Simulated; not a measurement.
# Structural relaxation of twisted 1T-MgBr2 bilayer, 87.80° (78 atoms), part 2 of 2

Wanted: the relaxed structure of twisted 1T-MgBr2 bilayer, 87.80° (78 atoms) and its electronic structure.

Kohn-Sham DFT, PBE+D4, PAW (set soft_2), plane waves.

The cell: 26 Mg and 52 Br. Only the Γ point is sampled, in a cell whose shortest periodic width is 12 Å.

So far. Step 3 (Relaxation): The relaxation changed the energy by -10.1 meV/atom, and atoms moved by 0.24 Å r.m.s., 0.28 Å at most.

## (5) Single point at the relaxed geometry

One more single point at the end of the walk gives the fuller output and checks the residual forces.

Contents of input.yaml:

```yaml
crystal:
  lattice:
    - [13.7732, 0.0, 0.0]
    - [-6.8866, 11.92794, 0.0]
    - [0.0, 0.0, 21.12]
  atoms:
    - { symbol: Mg, position: [0.99986, 0.0004, 0.34392] }
    - { symbol: Br, position: [0.12856, 0.17984, 0.41594] }
    - { symbol: Br, position: [0.17952, 0.05153, 0.27215] }
    - { symbol: Mg, position: [0.07729, 0.30783, 0.34395] }
    [... 68 atom lines left out ...]
    - { symbol: Mg, position: [0.26139, 0.95753, 0.65628] }
    - { symbol: Br, position: [0.44079, 0.08579, 0.72781] }
    - { symbol: Br, position: [0.38971, 0.90673, 0.58421] }
    - { symbol: Mg, position: [0.33768, 0.72682, 0.65601] }
    - { symbol: Br, position: [0.5176, 0.85513, 0.72775] }
    - { symbol: Br, position: [0.46557, 0.67473, 0.58536] }
kpoints:
  mp_grid: { grid: [1, 1, 1] }
hamiltonian:
  xc: pbe
  dispersion: d4
scf:
  occupations: { method: fixed }
output:
  forces: true
  populations: true
  dos:
    method: { smearing: { sigma: 0.1 } }
    de: 0.1
    projected:
      site_lists:
        Br: [Br]
        Mg: [Mg]
        layer_1: [0, 1, 2, 3, 4, 5, 6, 7, 8, 9, 10, 11, 12, 13, 14, 15, 16, 17, 18, 19, 20, 21, 22, 23, 24, 25, 26, 27, 28, 29, 30, 31, 32, 33, 34, 35, 36, 37, 38]
        layer_2: [39, 40, 41, 42, 43, 44, 45, 46, 47, 48, 49, 50, 51, 52, 53, 54, 55, 56, 57, 58, 59, 60, 61, 62, 63, 64, 65, 66, 67, 68, 69, 70, 71, 72, 73, 74, 75, 76, 77]
  eigenvalues: true
  write_density: true
  write_potential: true
  volumetric_format: npy
  elf: true
```

Run with:

```bash
$ dft run input.yaml --threads 4 --pin off --max-ram 8192MiB --backend cpu --events-out ev --progress --plain --runs-dir out
```

Numbers of over 12 decimals in the logs are rounded to 6 here.

Log:

```text
[...]
Crystal: 78 atoms, lattice volume = 3469.718 Å³
Basis set: ecut = 420 eV, 67691 PW (Γ), exchange–correlation on 192×192×288 points (8 copies of the dense FFT grid, shifted against one another)
Bands: 390, of which v1, the nominal top of the filled ones, is band 312 counted from 1 (311 counted from 0)
Symmetry: 1 space group operations
[...]
k-points: 1
[...]
SCF iter   1: F=—  HF=-194876.868188 eV  |F-HF|=—  |Δ(HF+E_count)|=         —  Δρ=5.44e-4  dr2=1.29e-2  ethr=1.77e-3  ⟨swp⟩=5.0  Hψ=1541  notcnv=0  defer=76
[...]
SCF iter   6: F=-194876.861606 eV  HF=-194876.861605 eV  |F-HF|=1.58e-7  |Δ(HF+E_count)|=   3.80e-7  Δρ=1.58e-6  dr2=8.27e-8  ethr=1.60e-11  ⟨swp⟩=31.0  Hψ=4693  notcnv=0
SCF 1 converged in 6 iterations: F = -194876.861606 eV  dr2 = 8.27e-8
[...]
WARN: The output density's exchange-correlation potential varies sharply where the density is thin. Do not read a vacuum level from v_tot or v_xc, or from such a field of the output density. On a cell that repeats whose density bears no net charge and no dipole along the vacuum's axis use v_es (v_loc + v_h of the components); [...]
SCF converged after 6 iterations
Free energy (F): -194876.861606 eV
[...]
Internal energy: -194876.861606 eV  (E = F + TS)
E sigma→0 (E₀):  -194876.861606 eV
Fermi energy:    -1.420725 eV
[...]
--- Forces (eV/Å), atoms counted from 1 ---
  atom   1  Mg     0.00097660     0.00076608    -0.00726115
  atom   2  Br     0.00100739    -0.00085958     0.01083661
  atom   3  Br     0.00132566    -0.00132388    -0.00530996
  atom   4  Mg    -0.00253342    -0.00174478    -0.01543473
  atom   5  Br    -0.00188612     0.00379852     0.01604357
  atom   6  Br     0.00114418     0.00125134    -0.00146830
  atom   7  Mg     0.00490303    -0.00023035    -0.00528892
  atom   8  Br    -0.00236949    -0.00358095     0.01191504
  atom   9  Br     0.00142910    -0.00175536    -0.00557378
  atom  10  Mg    -0.00059278    -0.00199230    -0.01905444
  atom  11  Br     0.00094273     0.00207129     0.00958779
  atom  12  Br    -0.00279248     0.00148413    -0.00279695
  atom  13  Mg     0.00241797     0.00066950    -0.00842197
  atom  14  Br    -0.00073323    -0.00151095     0.00935644
[...]
atom  77  Br     0.00096717    -0.00278036     0.00482865
  atom  78  Br     0.00032337    -0.00109474    -0.01248380
  max |Σ_I F_I| component: 8.02e-7 eV/Å
--- Band table (eV) ---
[...]
--- Löwdin populations: 78 sites ---
  site symbol       q [e]
     0     Mg      8.5910
     1     Br      7.6118
     2     Br      7.6123
[...]
77     Br      7.6110
  spilling = 0.007737 (of n_electrons = 624.000000)
```

Run time: 43 s. Hardware: 4 threads of Arm Neoverse V2, shared host; peak memory 3.8 GiB.

The program notes that the exchange-correlation potential is rough where the density is thin.

The run gave:

```
free energy                                      : -194876.8616 eV
free energy per atom                             : -2498.4213 eV/atom
SCF cycles                                       : 6
r.m.s. force component                           : 0.00595 eV/Å
longest force                                    : 0.02033 eV/Å
Fermi energy                                     : -1.421 eV
gap (highest filled to lowest empty level) : 4.702 eV
potential in mid-vacuum, over the Fermi level    : 7.335 eV
potential 4.5 Å over the upper face              : 7.335 eV
potential 4.5 Å under the lower face             : 7.335 eV
spilling of the projection                       : 0.007737
```

Löwdin charges by element (they lack the spilled electrons, 0.062 e an atom on average):

```
element  coordination  atoms  mean charge (e)  spread   least    most
     Br           all     52           -0.612  4.0e-4  -0.612  -0.611
     Mg           all     26             1.41  1.0e-4    1.41    1.41
```

By region:

```
 region  atoms  mean length of the force (eV/Å)
layer 1     39                             0.01
layer 2     39                            0.009
```

States in the cell by windows of 1 eV, zero at the Fermi level; the larger projections on atomic orbitals stand beside the total:

```
from (eV)  to (eV)  total   Br p  layer 1  layer 2  Br s
      -18      -14    0.0    0.0      0.0      0.0   0.0
      -14      -13   65.6    0.4     32.8     32.8  60.3
      -13      -12   38.4    0.1     19.2     19.1  37.8
      -12       -4    0.0    0.0      0.0      0.0   0.0
       -4       -3   26.5   20.8     13.2     13.2   0.4
       -3       -2   70.1   62.5     34.4     34.4   1.9
       -2       -1   76.5   73.9     37.4     37.4   0.2
       -1        0  136.9  135.3     67.8     67.7   0.1
        0        1    2.0    2.0      1.0      1.0   0.0
        1        4    0.0    0.0      0.0      0.0   0.0
        4        5    2.0    0.3      0.9      0.9   0.4
```

With fixed occupations the program's Fermi level is the highest filled level; weight inside the gap is the broadening of levels at its edges.

The stored curve holds about 416 of the 624 electrons; the rest, give or take the few that broadening carries across the Fermi level, lie in deeper levels below its range.

The levels nearest the highest filled one (over half full), pooled over k-points and spins:

```
level less the highest filled one (eV)  occupation
                                -0.159           2
                                -0.148           2
                               -0.0025           2
                               -0.0024           2
                               -1.0e-4           2
                                     0           2
                                  4.70           0
                                  5.20           0
                                  5.87           0
                                  5.89           0
                                  5.89           0
                                  5.95           0
```

Planar average of the electrostatic potential energy along the normal, with the Fermi level as zero, after a running mean with a triangular window 4 Å wide at its base:

```
height (Å)  potential energy (eV)
       0.0                   7.33
       0.6                   7.33
       1.2                   7.33
       1.8                   7.33
       2.3                   7.32
       2.9                   7.25
       3.7                   6.50
       4.3                   4.73
       4.8                   2.17
       5.4                  -0.70
       6.0                  -2.66
       6.6                  -3.32
       7.2                  -3.67
       7.8                  -3.45
       8.4                  -2.94
       8.9                  -1.39
       9.5                   1.31
      10.1                   3.52
      10.9                   3.84
      11.4                   1.97
      12.0                  -0.77
      12.6                  -2.70
      13.2                  -3.34
      13.8                  -3.67
      14.4                  -3.43
      15.0                  -2.90
      15.5                  -1.33
      16.1                   1.46
      16.7                   4.14
      17.3                   6.17
      18.0                   7.19
      18.6                   7.31
      19.2                   7.33
      19.8                   7.33
      20.4                   7.33
      21.0                   7.33
```

ELF in the ca plane at fractional y = 0.009, with atoms of Mg and Br within 0.2 Å of it. It is the smooth field of the valence electrons, not physical close to the nuclei.

Ten even steps from '0' (0.00) to '9' (0.89), each cell a mean:
```
00000000000000011013330111000169988997300111
00000000000001334310025777530037999985114677
00000000000013455421268999972002456531148999
00000000000001233311279999984000001100158999
00000000000000000100259999872003566642126787
00000000000001123210014665420048999996211222
00000000000124577620000110000279942698400000
00000000000124567641014665420169975897300000
00000000000001233311269999972016899984100000
00000000000000000001489414996101234312220010
00000000000000011101489636996100000014441010
00000000000135677641158999873001234311210121
00000000002579998985112344310013677752024676
00000000013689954897300000000015778752147999
00000000012579987985112343210002455531158999
00000000000246788752136887741000011110026898
00000000000000111110148998852000112101210333
00000000000012344420016777530001245411210111
00000000001357899974101221100000123310026888
00000000012589987997200000000000000000279978
00000000012589987996201121100000000000489401
00000000001368999974101211100000111110379746
00000000000012455411210110000025778752137888
00000000000000000024341000000158999996211222
```
Columns run along c (16.0 Å, from fractional 0.00 to 0.76 of the cell), rows up along a (13.8 Å). Atoms in or near the plane, at fractional coordinates: Mg at (0.34, 0.00), Br at (0.42, 0.59), Br at (0.73, 0.13).

Electrostatic potential energy in the ca plane at fractional y = 0.009, with atoms of Mg and Br within 0.2 Å of it. With pseudopotentials it is smooth inside the atoms' cores, unlike the true potential.

Values in eV, 13 rows by 16 columns, each cell a mean:
```
  6   6   6   6   6   4  -5 -21  -1   4   5  -1 -28  -1   3   4
  6   6   6   6   6   4   3   2 -12  -7   5   5   3   2   0  -6
  6   6   6   6   6   5   2  -2  -7  -3   5   4  -1   0   1   1
  6   6   6   6   5   3  -2  -8   1   5   5  -9 -44  -8   4   5
  6   6   6   6   6   4   3   1 -12  -8   5   1 -17  -3   0   4
  6   6   6   6   6   5   4   2 -37 -30   4   5   2 -24 -24   2
  6   6   6   6   5  -8  -4   3  -1   1   5   5   2  -6  -7   2
  6   6   6   6   3 -34 -23   3   4   5   6   5   2   3   1  -6
  6   6   6   6   5   0   0   1   1   3   5   5   3  -4  -5   0
  6   6   6   6   5   3   0  -3   1   3   5   5   2 -10 -10   2
  6   6   6   6   4 -26 -17   2   4   5   6   5   4   2  -4 -26
  6   6   6   6   4 -13  -9   0   3   5   6   5   5   4  -8 -42
  6   6   6   6   6   4  -9 -34  -3   5   6   2 -14   0   2   1
```
Columns run along c (16.0 Å, from fractional 0.00 to 0.76 of the cell; values clipped at the 3rd and 97th percentile), rows up along a (13.8 Å). Atoms in or near the plane, at fractional coordinates: Mg at (0.34, 0.00), Br at (0.42, 0.59), Br at (0.73, 0.13).

Mean Löwdin charges: Br -0.61, Mg +1.41 e (they miss 0.77 % of the electrons, so they add up to more than the cell's charge). The potential stands 7.33 eV above the highest filled level over the upper face and 7.33 eV under the lower one, a reading of the ionisation potential at this level on the run's k-points.

The surroundings of Mg58, picked at random, nearest first, numbered as they follow in the input and with coordinates relative to it.

```
atom      x      y      z  distance (Å)  bonds  Löwdin charge (e)
Mg58   0.00   0.00   0.00          0.00      6               1.41
Br48  -1.59  -1.53  -1.49          2.66      3              -0.61
Br59   1.58   1.52   1.52          2.67      3              -0.61
Br56   0.53  -2.15   1.51          2.68      3              -0.61
Br60   2.12  -0.62  -1.52          2.68      3              -0.61
Br72  -0.54   2.14  -1.53          2.68      3              -0.61
Br47  -2.13   0.61   1.52          2.68      3              -0.61
Mg76   1.05   3.67   0.00          3.81      6               1.41
Mg49   3.70   0.91   0.00          3.81      6               1.41
Mg67   2.64  -2.76   0.00          3.82      6               1.41
Mg70  -2.65   2.74   0.00          3.82      6               1.41
Mg55  -1.06  -3.68   0.00          3.83      6               1.41
Mg46  -3.72  -0.92   0.00          3.83      6               1.41
```

The column of bonds counts only the pairs Br-Mg within 3.08 Å; other neighbours, such as metal atoms beside each other in a compound, aren't counted, and periodic images can show an atom twice.

## (6) Another try, on a changed input

A doubtful change is made on purpose, to see how the program answers.

input.yaml, the sections that differ from step 5:

```yaml
crystal:
  lattice:
    - [13.7732, 0.0, 0.0]
    - [-6.8866, 11.92794, 0.0]
    - [0.0, 0.0, 21.12]
  atoms:
    [... the 78 atom lines of step 2 ...]
scf:
  occupations: { method: fixed }
  max_iter: 50
output:
  forces: true
basis:
  ecutrho_ratio: 1
# kpoints, hamiltonian: as in step 5
```

Log:

```text
Warning: basis.ecutrho_ratio = 1 (ecutrho = 420 eV) is below the records' recommended 1680 eV
settings of this run that can trade accuracy for cost: basis.ecutrho_ratio < 4 [...]
[...]
Crystal: 78 atoms, lattice volume = 3469.718 Å³
Basis set: ecut = 420 eV, 67691 PW (Γ), exchange–correlation on 144×144×216 points (8 copies of the dense FFT grid, shifted against one another)
Bands: 390, of which v1, the nominal top of the filled ones, is band 312 counted from 1 (311 counted from 0)
Symmetry: 1 space group operations
[...]
k-points: 1
[...]
SCF iter   1: F=—  HF=-194879.012281 eV  |F-HF|=—  |Δ(HF+E_count)|=         —  Δρ=6.97e-4  dr2=1.54e-2  ethr=1.77e-3  ⟨swp⟩=5.0  Hψ=1327  notcnv=0  defer=76
[...]
SCF iter   8: F=-194879.020419 eV  HF=-194879.020419 eV  |F-HF|=5.82e-11  |Δ(HF+E_count)|=   2.96e-8  Δρ=3.08e-7  dr2=5.57e-9  ethr=1.60e-11  ⟨swp⟩=4.0  Hψ=1174  notcnv=0
SCF 1 converged in 8 iterations: F = -194879.020419 eV  dr2 = 5.57e-9
[...]
SCF converged after 8 iterations
Free energy (F): -194879.020419 eV
[...]
Internal energy: -194879.020419 eV  (E = F + TS)
E sigma→0 (E₀):  -194879.020419 eV
Fermi energy:    -1.249252 eV
[...]
--- Forces (eV/Å), atoms counted from 1 ---
  atom   1  Mg     0.03302213     0.12565939     0.05325467
  atom   2  Br     0.06810329    -0.01571174    -0.00119411
  atom   3  Br    -0.03986275    -0.09181624    -0.11219619
  atom   4  Mg    -0.08124842    -0.09354471     0.02168647
  atom   5  Br     0.03097671     0.08108646    -0.04952548
  atom   6  Br    -0.03075330     0.10055741    -0.14500570
  atom   7  Mg     0.06676233     0.01217784     0.05164030
  atom   8  Br    -0.05628222    -0.16346584    -0.10181185
  atom   9  Br     0.00118311    -0.06373347    -0.11279042
  atom  10  Mg    -0.04245781     0.03268081    -0.06114782
  atom  11  Br     0.14616751     0.01850011    -0.32715343
  atom  12  Br     0.03273480     0.07456989    -0.13911937
  atom  13  Mg    -0.01922335    -0.08389219     0.02507607
  atom  14  Br    -0.09010920    -0.11819047     0.01138890
[...]
atom  77  Br     0.00397471    -0.02197267     0.14032122
  atom  78  Br    -0.09109428    -0.17591540     0.42619051
  max |Σ_I F_I| component: 5.60e-4 eV/Å
settings of this run that can trade accuracy for cost: basis.ecutrho_ratio < 4 [...]
```

Wall time 22 s (4 threads); peak memory 2.8 GiB.

The program notes that the cutoff lies under the one recommended for these potentials.

The SCF closed, but on a changed input, so its numbers are not taken as the system's.

The change made on purpose: basis.ecutrho_ratio = 1.

How far it lies from the reference, the single point at the start:

| Item | Value |
| --- | --- |
| r.m.s. difference of force components | 25.86 meV/Å |
| longest difference of force vectors | 66.71 meV/Å |
| force difference over r.m.s. force | 22.29 % |

## (7) Outcome

```
energy change in the relaxation                  : -10.14 meV/atom
r.m.s. displacement                              : 0.238 Å
largest displacement                             : 0.282 Å
free energy per atom                             : -2498.4213 eV/atom
r.m.s. force component                           : 0.00595 eV/Å
gap (highest filled to lowest empty level) : 4.702 eV
potential in mid-vacuum, over the Fermi level    : 7.335 eV
wall time of the 4 DFT runs                      : 3.1 min
```

In words: Relaxation lowers the energy by 10.1 meV/atom and moves atoms by 0.24 Å r.m.s.; the r.m.s. force component goes from 0.12 to 0.0060 eV/Å, and the gap from 4.57 to 4.70 eV. By the final cutoffs no bond was broken or made. From the first step to the last the energy fell by 0.791 eV, and the largest move was 0.28 Å (Br30). The Br-Mg bonds go from 2.667 Å (spread 0.015) to 2.675 Å (spread 0.004). By these cutoffs all Br atoms have 3 and all Mg atoms have 6 bonded neighbours. The highest filled and lowest empty levels differ by 4.70 eV at Γ alone; the mesh holds the band edges only if they fold onto it, so the gap at this level can be narrower or closed, while semilocal functionals tend to narrow gaps against experiment. The potential stands 7.33 eV above the highest filled level over the upper face and 7.33 eV under the lower one, a reading of the ionisation potential at this level on the run's k-points.

[Logs are printed without paths, hosts, clocks, repeated set-up lines and the standing remarks that a program may print on its own settings, such as how far it seeks lower states.]

[Hosts, paths, dates, database ids (printed as entryN), source tags and the programs' standing remarks are cut or masked in the printed files.]
